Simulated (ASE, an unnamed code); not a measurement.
# Convergence of a linear-scaling basis for zinc-blende AlAs, an end member of the AlAs–AlP series (64 atoms)

Wanted: errors and times of a linear-scaling basis for zinc-blende AlAs, an end member of the AlAs–AlP series (64 atoms). A setting counts as converged where the r.m.s. difference of forces stays under 1 % of the r.m.s. force.

Program: the unnamed code. Level of theory: Kohn-Sham DFT, PBE, PAW (set soft_2), plane waves. Results are calculated unless marked as measured.

**1. Starting point**

The cell holds 64 atoms: 32 Al and 32 As. Its edges and angles: a = 11.322 Å, b = 11.322 Å, c = 11.322 Å, α = 90.0°, β = 90.0°, γ = 90.0°. It derives from AlAs (zinc-blende), repeated 2×2×2. Zinc-blende AlAs, 2 x 2 x 2 conventional cells, 0 of 32 As sites given to P at random (x = 0.000), lattice by Vegard's rule (a = 5.661 Å); every coordinate displaced by a Gaussian of 0.07 Å.

Before any run, some limits are plain. Sampling is at Γ alone, for a cell whose shortest periodic width is 11 Å.

**2. Plane-wave single point**

The first run fixes the reference, at a cutoff of 420 eV.

File input.yaml:

```yaml
crystal:
  lattice:
    - [11.322, 0.0, 0.0]
    - [0.0, 11.322, 0.0]
    - [0.0, 0.0, 11.322]
  atoms:
    - { symbol: Al, position: [0.0116, 0.99117, 0.99909] }
    - { symbol: As, position: [0.12494, 0.11521, 0.12626] }
    - { symbol: Al, position: [0.99457, 0.25016, 0.24898] }
    - { symbol: As, position: [0.13181, 0.36988, 0.37472] }
    - { symbol: Al, position: [0.23621, 0.99571, 0.25178] }
    - { symbol: As, position: [0.36615, 0.1453, 0.37441] }
    - { symbol: Al, position: [0.24691, 0.27334, 0.99156] }
    - { symbol: As, position: [0.38111, 0.37197, 0.13103] }
    - { symbol: Al, position: [0.99661, 0.00797, 0.51359] }
    - { symbol: As, position: [0.1231, 0.12448, 0.63322] }
    - { symbol: Al, position: [0.01051, 0.24949, 0.75447] }
    - { symbol: As, position: [0.13004, 0.38802, 0.87963] }
    - { symbol: Al, position: [0.25226, 0.9998, 0.73667] }
    - { symbol: As, position: [0.37339, 0.12712, 0.87855] }
    - { symbol: Al, position: [0.25724, 0.26048, 0.50471] }
    - { symbol: As, position: [0.38254, 0.37199, 0.6255] }
    - { symbol: Al, position: [0.98906, 0.49724, 0.99408] }
    - { symbol: As, position: [0.13198, 0.62416, 0.12374] }
    - { symbol: Al, position: [0.00077, 0.74249, 0.26125] }
    - { symbol: As, position: [0.12698, 0.88411, 0.36084] }
    - { symbol: Al, position: [0.25878, 0.50015, 0.25243] }
    - { symbol: As, position: [0.37691, 0.62798, 0.37092] }
    - { symbol: Al, position: [0.25647, 0.76532, 0.99789] }
    - { symbol: As, position: [0.38032, 0.8765, 0.13465] }
    - { symbol: Al, position: [0.99931, 0.50434, 0.4974] }
    - { symbol: As, position: [0.12097, 0.61946, 0.62189] }
    - { symbol: Al, position: [0.00335, 0.75603, 0.74179] }
    - { symbol: As, position: [0.1342, 0.87784, 0.86804] }
    - { symbol: Al, position: [0.2557, 0.51598, 0.74673] }
    - { symbol: As, position: [0.36127, 0.62423, 0.87668] }
    - { symbol: Al, position: [0.2598, 0.74071, 0.49926] }
    - { symbol: As, position: [0.36177, 0.86574, 0.61745] }
    - { symbol: Al, position: [0.49694, 0.99231, 0.00791] }
    - { symbol: As, position: [0.63068, 0.1338, 0.12324] }
    - { symbol: Al, position: [0.50518, 0.23723, 0.24993] }
    - { symbol: As, position: [0.62633, 0.37746, 0.37136] }
    - { symbol: Al, position: [0.75239, 0.99986, 0.24908] }
    - { symbol: As, position: [0.87184, 0.12269, 0.37508] }
    - { symbol: Al, position: [0.75502, 0.25094, 0.99395] }
    - { symbol: As, position: [0.87592, 0.37447, 0.13138] }
    - { symbol: Al, position: [0.50233, 0.00939, 0.50551] }
    - { symbol: As, position: [0.62696, 0.12907, 0.62112] }
    - { symbol: Al, position: [0.50928, 0.24449, 0.74527] }
    - { symbol: As, position: [0.60969, 0.38304, 0.88375] }
    - { symbol: Al, position: [0.74945, 0.00215, 0.74684] }
    - { symbol: As, position: [0.86137, 0.12204, 0.87368] }
    - { symbol: Al, position: [0.75186, 0.24571, 0.50008] }
    - { symbol: As, position: [0.87627, 0.37059, 0.63102] }
    - { symbol: Al, position: [0.49831, 0.49619, 0.00262] }
    - { symbol: As, position: [0.61144, 0.62623, 0.11343] }
    - { symbol: Al, position: [0.49267, 0.7411, 0.25014] }
    - { symbol: As, position: [0.62254, 0.87368, 0.38495] }
    - { symbol: Al, position: [0.75479, 0.48987, 0.24678] }
    - { symbol: As, position: [0.87172, 0.61827, 0.36843] }
    - { symbol: Al, position: [0.74185, 0.75358, 0.9981] }
    - { symbol: As, position: [0.87431, 0.87537, 0.12481] }
    - { symbol: Al, position: [0.49891, 0.49839, 0.5027] }
    - { symbol: As, position: [0.62756, 0.61887, 0.62651] }
    - { symbol: Al, position: [0.50955, 0.73768, 0.74797] }
    - { symbol: As, position: [0.62304, 0.88341, 0.86905] }
    - { symbol: Al, position: [0.75482, 0.50749, 0.75737] }
    - { symbol: As, position: [0.87175, 0.63833, 0.87471] }
    - { symbol: Al, position: [0.7548, 0.75951, 0.5087] }
    - { symbol: As, position: [0.86878, 0.86923, 0.62343] }
kpoints:
  mp_grid: { grid: [1, 1, 1] }
hamiltonian:
  xc: pbe
scf:
  occupations: { method: gaussian, width: 0.05 }
output:
  forces: true
  stress: true
  populations: true
  dos:
    method: { smearing: { sigma: 0.1 } }
    de: 0.1
    projected: { site_lists: { Al: [Al], As: [As] } }
  eigenvalues: true
  write_density: true
  write_potential: true
  volumetric_format: npy
  elf: true
```

On the command line:

```
> dft run input.yaml --threads 4 --pin off --max-ram 8192MiB --backend cpu --events-out ev --progress --plain --runs-dir out
```

Numbers of over 12 decimals in the logs are rounded to 6 here.

Output:

```text
Engine: dft, aarch64-unknown-linux-gnu
Pseudopotentials: kind: paw
Pseudopotential: Al, paw, valence charge 3, recommended cutoff 420 eV (normal), Al.paw
Pseudopotential: As, paw, valence charge 15, recommended cutoff 420 eV (normal), As.paw
[... 5 lines on functional and potentials left out ...]
Crystal: 64 atoms, lattice volume = 1451.341 Å³
Basis set: ecut = 420 eV, 28353 PW (Γ), exchange–correlation on 160×160×160 points (8 copies of the dense FFT grid, shifted against one another)
Bands: 352, of which v1, the nominal top of the filled ones, is band 288 counted from 1 (287 counted from 0)
Symmetry: 1 space group operations
Space group: P1 (ITA 1), of the structure as read, at distance tolerance 1.1e-4 Å
k-points: 1
[... 5 lines on functional and potentials left out ...]
Initial density: superposition of atomic densities (neutral atoms: chi_scale 0, normalization atom), corrected by the library's trained network
Initial wavefunctions: pseudopotential atomic-orbital guess
Functional: x = pbe(κ = 0.804, μ = 0.219515), c = pbe(β = 0.066725)
SCF iter   1: F=—  HF=-172617.555494 eV  |F-HF|=—  |Δ(HF+E_count)|=         —  Δρ=9.63e-4  dr2=2.35e-2  ethr=1.77e-3  ⟨swp⟩=6.0  Hψ=1344  notcnv=0  defer=35
preconditioner: auto → Resta (q_TF=auto, 2.339 Å⁻¹)  ε∞=4.5  [insulator: Δε(μ)=1.087 eV  Ē_g=8.394 eV  σ=0.050 eV  W_gap=1.00  n_scr=304 (ndim 8)  ℏωp=15.6 eV  f_vac=0.005  D(μ)=0.00/eV (n_scr^D=0)  ε∞_Penn≈4.5]
SCF iter   2: F=—  HF=-172617.545890 eV  |F-HF|=—  |Δ(HF+E_count)|=   9.60e-3  Δρ=5.77e-4  dr2=5.89e-3  ethr=4.08e-6  ⟨swp⟩=2.0  Hψ=693  notcnv=0  defer=35
SCF iter   3: F=—  HF=-172617.547310 eV  |F-HF|=—  |Δ(HF+E_count)|=   1.42e-3  Δρ=1.84e-4  dr2=7.36e-4  ethr=1.02e-6  ⟨swp⟩=2.0  Hψ=580  notcnv=0  defer=35
SCF iter   4: F=—  HF=-172617.547013 eV  |F-HF|=—  |Δ(HF+E_count)|=   2.97e-4  Δρ=8.06e-5  dr2=1.14e-4  ethr=1.28e-7  ⟨swp⟩=2.0  Hψ=580  notcnv=0  defer=35
SCF iter   5: F=—  HF=-172617.547079 eV  |F-HF|=—  |Δ(HF+E_count)|=   6.61e-5  Δρ=2.18e-5  dr2=1.05e-5  ethr=1.98e-8  ⟨swp⟩=2.0  Hψ=580  notcnv=0  defer=35
SCF iter   6: F=—  HF=-172617.546752 eV  |F-HF|=—  |Δ(HF+E_count)|=   3.27e-4  Δρ=6.06e-6  dr2=7.21e-7  ethr=1.82e-9  ⟨swp⟩=2.0  Hψ=580  notcnv=0  defer=35
SCF iter   7: F=—  HF=-172617.546753 eV  |F-HF|=—  |Δ(HF+E_count)|=   8.15e-7  Δρ=1.61e-6  dr2=8.56e-8  ethr=1.74e-11  ⟨swp⟩=17.0  Hψ=3387  notcnv=0
SCF iter   8: F=-172617.546753 eV  HF=-172617.546753 eV  |F-HF|=1.35e-8  |Δ(HF+E_count)|=   1.11e-9  Δρ=6.57e-7  dr2=8.92e-9  ethr=1.49e-11  ⟨swp⟩=8.0  Hψ=2724  notcnv=0
SCF 1 converged in 8 iterations: F = -172617.546753 eV  dr2 = 8.92e-9
  greatest PAW one-centre occupation: 0.999 electrons in one spin orbital (limit 2), on the As atom at site 19 (counted from 0), in its partial waves of l = 2
SCF converged after 8 iterations
Free energy (F): -172617.546753 eV
Harris-Foulkes:  -172617.546753 eV  (|F-HF|=1.35e-8)
Internal energy: -172617.546753 eV  (E = F + TS)
E sigma→0 (E₀):  -172617.546753 eV
Fermi energy:    7.151324 eV
--- Per-component energies (eV) ---
  E_band       = -8488.129958
  E_kinetic    = 4077.577453
  E_local      = -67858.030822  (includes V_loc(G=0)·N_el)
  E_nonlocal   = -21118.810722
  E_hartree    = 36303.339790
  E_xc         = -3815.100979
  E_vxc        = -3475.404536  (∫ρ·V_xc dr)
  E_paw        = -73700.427933  (= ΣΔE_a)
  E_vpaw       = 7279.865548  (= ΣTr[D̂ρ^β])
  E_aug_tail   = 0.000185  (compensation charges beyond the density's cutoff)
  E_ewald      = -46506.093725
  E_smearing   = -0.000000  (= −TS)
  E_closure    = -0.000000  (closes the sum)
  Σ components = -172617.546753   (vs F -172617.546753, Δ=0.00e0)
--- Forces (eV/Å), atoms counted from 1 ---
  atom   1  Al    -1.27524356     0.41263832    -0.12105958
  atom   2  As    -0.23310214     1.91119286    -0.88365009
  atom   3  Al     1.12981834    -0.81141870     0.46558106
  atom   4  As    -0.83697843     0.74656246    -0.05070000
  atom   5  Al     2.84370756     1.95597685    -1.03680852
  atom   6  As     0.43902268    -2.37168628    -0.02566753
  atom   7  Al     1.17706839    -2.29080857     1.66121225
  atom   8  As    -0.17177385    -0.12071510    -0.13500704
  atom   9  Al     0.10290469    -0.66943987    -1.46191320
  atom  10  As     0.67141259     0.66815419    -0.92086537
  atom  11  Al    -1.06320434     0.42054360     0.75818413
  atom  12  As    -1.16524516     0.51500713    -1.79012784
  atom  13  Al     0.57475861     0.16628347     1.25290115
  atom  14  As     0.03959986    -0.09857074    -0.53260623
[...]
atom  63  Al    -1.54781498    -2.21590047    -1.89340030
  atom  64  As     1.61343555     1.77264476     1.23999425
  max |Σ_I F_I| component: 7.16e-6 eV/Å
--- Stress (GPa, compression-positive) ---
        3.749210       0.164811      -0.139507
        0.164806       3.754759       0.893733
       -0.139500       0.893729       3.965969
  P = ⅓ Tr σ = 3.8233 GPa (38.233 kbar)
--- Band table (eV) ---
  k-point 0: bands = ["-28.3786", "-28.3631", "-28.3600", "-28.3498", [... 336 levels ...], "11.6733", "11.7438", "11.7667", "11.8092", "11.8241", "11.8405", "11.8711", "11.9039", "11.9213", "11.9345", "11.9471", "11.9729"]
--- Löwdin populations: 64 sites ---
  site symbol       q [e]
     0     Al      2.5803
     1     As     15.3802
     2     Al      2.5650
[...]
63     As     15.3874
  spilling = 0.002966 (of n_electrons = 576.000000)
```

It took 47 s on 4 threads of Arm Neoverse N1, shared host; peak memory 1.7 GiB; 2.8 min of CPU time.

The column dr2 measures how far the density is from self-consistency, as an energy; F and HF (Harris–Foulkes) agree once it is small.

Numbers from this run:

```
free energy                                      : -172617.5468 eV
free energy per atom                             : -2697.1492 eV/atom
SCF cycles                                       : 8
pressure                                         : 3.823 GPa
r.m.s. force component                           : 1.003 eV/Å
longest force                                    : 4.599 eV/Å
Fermi energy                                     : 7.151 eV
gap (highest filled to lowest empty level) : 1.071 eV
spilling of the projection                       : 0.002966
```

The r.m.s. force component of 1.0 eV/Å sets the scale for the differences below.

**3. Support functions low**

With localised support functions most steps grow linearly with size, though the diagonalisation grows faster unless the density matrix is cut; this run measures error and cost at this size.

This step: Kohn-Sham DFT, PBE, PAW (set soft_2), localised support functions (low) (unnamed code).

input.yaml, the sections that differ from step 2:

```yaml
scf:
  occupations: { method: gaussian, width: 0.05 }
  eigensolver: { kind: { support_functions: { accuracy: low } } }
  max_iter: 150
output:
  forces: true
  eigenvalues: true
# crystal, kpoints, hamiltonian: as in step 2
```

Output:

```text
Warning: scf.eigensolver.kind.support_functions: disabling space-group detection — the functions' gradient is summed over unrotated k-points, so no spatial operation reduces the k-mesh or symmetrises the density; time reversal is kept, so that k and −k are solved as one point where they differ and the mesh holds both, and exact exchange and, on two spinor components, a DFT+U term hold to it where the run has them: [...]
settings of this run that can trade accuracy for cost: scf.eigensolver.kind.support_functions; scf.eigensolver.kind.support_functions.accuracy: low [...]
[...]
Crystal: 64 atoms, lattice volume = 1451.341 Å³
Basis set: ecut = 420 eV, 28353 PW (Γ), exchange–correlation on 160×160×160 points (8 copies of the dense FFT grid, shifted against one another)
Bands: 346, of which v1, the nominal top of the filled ones, is band 288 counted from 1 (287 counted from 0)
Symmetry: 1 space group operations
k-points: 1
[...]
SCF iter   1: F=—  HF=-172595.968789 eV  |F-HF|=—  |Δ(HF+E_count)|=         —  Δρ=3.12e-2  dr2=1.48e1  ethr=1.00e-1
[...]
SCF iter   9: F=—  HF=-172617.582657 eV  |F-HF|=—  |Δ(HF+E_count)|=   6.39e-4  Δρ=2.93e-5  dr2=1.92e-5  ethr=5.36e-8  κ⁻¹=7.5e-7(r=7)
SCF iter  10: F=-172617.583675 eV  HF=-172617.583679 eV  |F-HF|=3.99e-6  |Δ(HF+E_count)|=   1.02e-3  Δρ=7.85e-6  dr2=1.01e-6  ethr=3.33e-9
SCF 1 converged in 10 iterations: F = -172617.590842 eV  dr2 = 1.01e-6
[...]
SCF converged after 10 iterations
Stability not checked: this state was not tested for a lower state beside it, because the mixer in use, unlike msr1, does not test its closes by its own steps (another_mixer; see scf.mixing.algorithm and scf.lower_state_search)
Free energy (F): -172617.590842 eV
[...]
Internal energy: -172617.590842 eV  (E = F + TS)
E sigma→0 (E₀):  -172617.590842 eV
Fermi energy:    7.151093 eV
[...]
Σ components = -172617.590842   (vs F -172617.590842, Δ=0.00e0)
--- Forces (eV/Å), atoms counted from 1 ---
  atom   1  Al    -1.27505884     0.41258015    -0.12122468
  atom   2  As    -0.23301659     1.91114010    -0.88341122
  atom   3  Al     1.12970722    -0.81145259     0.46561184
  atom   4  As    -0.83680275     0.74637550    -0.05069603
[...]
atom  64  As     1.61265207     1.77229192     1.23968686
  max |Σ_I F_I| component: 1.84e-3 eV/Å
--- Band table (eV) ---
[...]
```

It took 2.4 min on 4 threads; peak memory 2.7 GiB.

The program notes that the band table was not solved further than the SCF left it and it switched symmetry off.

Keys that differ from the reference: support_functions.accuracy = "low" and scf.max_iter = 150.

Forces differ from the reference by 0.19 meV/Å r.m.s., 0.019 % of their size, well within a tolerance of 1 %; the energy by -0.69 meV/atom. It took 2.4 min and 10 cycles; the reference's time can't be set against it, since the two runs asked for unlike analyses.

**4. Support functions medium**

The cell is solved in localised support functions.

This step: Kohn-Sham DFT, PBE, PAW (set soft_2), localised support functions (medium) (unnamed code).

input.yaml, the sections that differ from step 3:

```yaml
scf:
  occupations: { method: gaussian, width: 0.05 }
  eigensolver: { kind: { support_functions: { accuracy: medium } } }
  max_iter: 150
# crystal, kpoints, hamiltonian, output: as in step 3
```

Output:

```text
[...]
Crystal: 64 atoms, lattice volume = 1451.341 Å³
Basis set: ecut = 420 eV, 28353 PW (Γ), exchange–correlation on 160×160×160 points (8 copies of the dense FFT grid, shifted against one another)
Bands: 346, of which v1, the nominal top of the filled ones, is band 288 counted from 1 (287 counted from 0)
Symmetry: 1 space group operations
k-points: 1
[...]
SCF iter   1: F=—  HF=-172595.968789 eV  |F-HF|=—  |Δ(HF+E_count)|=         —  Δρ=3.12e-2  dr2=1.48e1  ethr=1.00e-1
[...]
SCF iter  12: F=—  HF=-172617.584981 eV  |F-HF|=—  |Δ(HF+E_count)|=   5.60e-4  Δρ=8.81e-6  dr2=1.58e-6  ethr=1.76e-10  κ⁻¹=1.1e-6(r=7)
SCF iter  13: F=-172617.585425 eV  HF=-172617.585425 eV  |F-HF|=8.37e-8  |Δ(HF+E_count)|=   4.44e-4  Δρ=1.65e-6  dr2=3.47e-8  ethr=1.76e-10
SCF 1 converged in 13 iterations: F = -172617.590845 eV  dr2 = 3.47e-8
[...]
SCF converged after 13 iterations
[...]
Free energy (F): -172617.590845 eV
[...]
Internal energy: -172617.590845 eV  (E = F + TS)
E sigma→0 (E₀):  -172617.590845 eV
Fermi energy:    7.151079 eV
[...]
Σ components = -172617.590845   (vs F -172617.590845, Δ=0.00e0)
--- Forces (eV/Å), atoms counted from 1 ---
  atom   1  Al    -1.27510610     0.41262081    -0.12125501
  atom   2  As    -0.23302632     1.91110417    -0.88345752
  atom   3  Al     1.12969745    -0.81142447     0.46558283
  atom   4  As    -0.83682922     0.74630089    -0.05073969
[...]
atom  64  As     1.61274059     1.77224703     1.23970975
  max |Σ_I F_I| component: 1.32e-3 eV/Å
--- Band table (eV) ---
[...]
```

Wall time 3 min (4 threads); peak memory 2.7 GiB; 11 min of CPU time.

Keys that differ from the reference: support_functions.accuracy = "medium" and scf.max_iter = 150.

Forces differ from the reference by 0.19 meV/Å r.m.s., 0.018 % of their size, well within a tolerance of 1 %; the energy by -0.69 meV/atom. It took 3 min and 13 cycles; the reference's time can't be set against it, since the two runs asked for unlike analyses.

**5. Support functions medium, radius 3.6 Å**

The radius confines each support function; a larger one gives more freedom and more work per atom.

input.yaml, the sections that differ from step 4:

```yaml
scf:
  occupations: { method: gaussian, width: 0.05 }
  eigensolver: { kind: { support_functions: { accuracy: medium, radius: 3.6 } } }
  max_iter: 150
# crystal, kpoints, hamiltonian, output: as in step 4
```

Output:

```text
Warning: scf.eigensolver.kind.support_functions: disabling space-group detection — the functions' gradient is summed over unrotated k-points, so no spatial operation reduces the k-mesh or symmetrises the density; time reversal is kept, so that k and −k are solved as one point where they differ and the mesh holds both, and exact exchange and, on two spinor components, a DFT+U term hold to it where the run has them: [...]
settings of this run that can trade accuracy for cost: scf.eigensolver.kind.support_functions [...]
Engine: dft, aarch64-unknown-linux-gnu
Pseudopotentials: kind: paw
Pseudopotential: Al, paw, valence charge 3, recommended cutoff 420 eV (normal), Al.paw
Pseudopotential: As, paw, valence charge 15, recommended cutoff 420 eV (normal), As.paw
[... 5 lines on functional and potentials left out ...]
Error: SCF: the radius of support functions is under 4.02 Å, the least for these sites at the functions' level (scf.eigensolver.kind.support_functions.accuracy). Use scf.eigensolver.kind: auto, or type scf.eigensolver.kind.support_functions.radius at least as long, [...]
```

Elapsed: 3.6 s, on 4 threads; peak memory 0.29 GiB.

The program refuses radii under 4.02 Å for these atoms at this level.

[end of part 1 of 2]

[Logs are printed without paths, hosts, clocks, repeated set-up lines and the standing remarks that a program may print on its own settings, such as how far it seeks lower states.]

[Hosts, paths, dates, database ids (printed as entryN), source tags and the programs' standing remarks are cut or masked in the printed files.]
